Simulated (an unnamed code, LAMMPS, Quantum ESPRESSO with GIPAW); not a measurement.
# B8Li6O15: which units give the 11B lines?

The model is a borate glass of 29 atoms, B8Li6O15, relaxed by DFT. Its 11B parameters were calculated by GIPAW (PBE, shifts against BF3·OEt2), field gradients by PAW.

Simulated spectrum: 11B fast MAS, 11.7 T (159.9 MHz), central transition to second order, lines broadened by 1.2 ppm; rigid lattice, with dipolar and J couplings and satellite transitions left out.

δ (ppm), intensity and a bar:
```
     23.3       0.00 
     22.4       0.00 
     21.5       0.00 
     20.5       0.00 
     19.6       0.00 
     18.6       0.01 
     17.7       0.04 #
     16.8       0.08 ##
     15.8       0.09 ###
     14.9       0.12 ####
     14.0       0.19 ######
     13.0       0.31 #########
     12.1       0.40 ############
     11.1       0.52 ################
     10.2       0.69 #####################
      9.5       0.74 ######################
      9.3       0.74 ######################
      8.3       0.67 ####################
      7.4       0.70 #####################
      6.5       0.87 ##########################
      6.0       0.90 ###########################
      5.5       0.88 ##########################
      4.6       0.80 ########################
      3.7       0.79 ########################
      2.7       0.81 ########################
      1.8       0.88 ##########################
      1.5       0.89 ###########################
      0.8       0.68 #####################
     -0.1       0.34 ##########
     -1.0       0.23 #######
     -2.0       0.28 ########
     -2.9       0.97 #############################
     -3.1       1.00 ##############################
     -3.8       0.41 ############
     -4.8       0.04 #
     -5.7       0.01 
     -6.7       0.01 
     -7.6       0.00 
     -8.5       0.00 
     -9.4       0.00
```

Well-separated maxima, weaker and overlapping ones left out (ppm: height): 9.5: 0.74, 6.0: 0.90, 1.5: 0.89, -3.1: 1.00.

```
line  δ_iso (ppm)  span on the shift scale (ppm)  |C_Q| (MHz)   η_Q
   1         17.8                           67.7         2.37  0.71
   2         14.6                           20.7         2.70  0.32
   3         14.5                           63.6         2.35  0.70
   4         12.2                           25.6         2.19  0.33
   5         10.2                           73.4         2.29  0.75
   6          8.1                           14.7         2.13  0.14
   7          3.8                           28.3         1.37  0.96
   8         -2.6                           18.8         0.61  0.98
```

Q: Sort the B atoms by their surroundings.

In the model: B[3]: lines 1, 2, 3, 4, 5, 6; B[4]: lines 7, 8. The classes stand apart in shift or in quadrupolar coupling.

```
atom  surroundings   further  mean bond (Å)  bridge angle (°)  δ_iso (ppm)
  B3          B[3]  next 2 B          1.392               128         17.8
  B1          B[3]  next 3 B          1.388               133         14.6
  B7          B[3]  next 2 B          1.389               141         14.5
  B5          B[3]  next 3 B          1.383               132         12.2
  B8          B[3]  next 2 B          1.392               153         10.2
  B6          B[3]  next 3 B          1.379               154          8.1
  B4          B[4]  next 3 B          1.504               126          3.8
  B2          B[4]  next 4 B          1.494               134         -2.6
```

Higher coordination shields B: the mean shift drops by 12 ppm for each further neighbour. Planar BO3 has the far larger coupling (P_Q 2.4 against 1.1 MHz), which broadens its line and pulls it towards the narrow BO4 line, the more so the weaker the magnet. Over the 6 sites of class B[3], δ_iso falls with the mean bridging angle, by 0.27 ppm for each degree (correlation -0.85; few points, so a rough guide). A cell this small, quenched at 100 K/ps, samples local units but gives no reliable shares of them. Strain and the lack of motion tend to raise the couplings of tetrahedral and modifier sites above measured ones. Four-coordinate boron with a non-bridging oxygen, which this model holds, is rare in real glasses and comes from the quench potential. The cell's shape was held, which leaves principal stresses that differ by up to 7.4 GPa. The response used a single k-point, (¼, ¼, ¼). In tests on three oxide cells of about 25 atoms that left errors of 1 to 3.5 ppm on Si and Al, under 1 ppm on B, Li and H and 5 to 12 ppm on O (r.m.s., against a shifted 2×2×2 mesh); other nuclei were not tested. Spans missed by up to 10 ppm on Si and Al and by tens of ppm on O, so none are given for anions. The reference line of 11B has a scatter of 0.18 ppm.

Wall times in the study that this comes from, which may hold more runs than are used here (Li6B8O15, 29 atoms), on shared hosts:

| program | run | level | k-mesh | cutoff | hardware | wall time |
| --- | --- | --- | --- | --- | --- | --- |
| unnamed code | cell relaxation | PBE | 2×2×2 | 420 eV | 4 threads of Arm Neoverse V2 | 34 s |
| unnamed code | SCF and fields at the nuclei | PBE | 2×2×2 | 420 eV | 2 threads of Intel Xeon at 2.30GHz | 8 s |

Each time is that of one step. Some steps read the files of earlier runs, which need not all be listed here.

[Logs are printed without paths, hosts, clocks, repeated set-up lines and the standing remarks that a program may print on its own settings, such as how far it seeks lower states.]

[Hosts, paths, dates, database ids (printed as entryN), source tags and the programs' standing remarks are cut or masked in the printed files.]

[Where a shifted k mesh is named, it is that of the shielding runs; field gradients and relaxations by the unnamed code can have run on the unshifted mesh.]

[This study's Quantum ESPRESSO runs used a patched development version (8.0dev).]
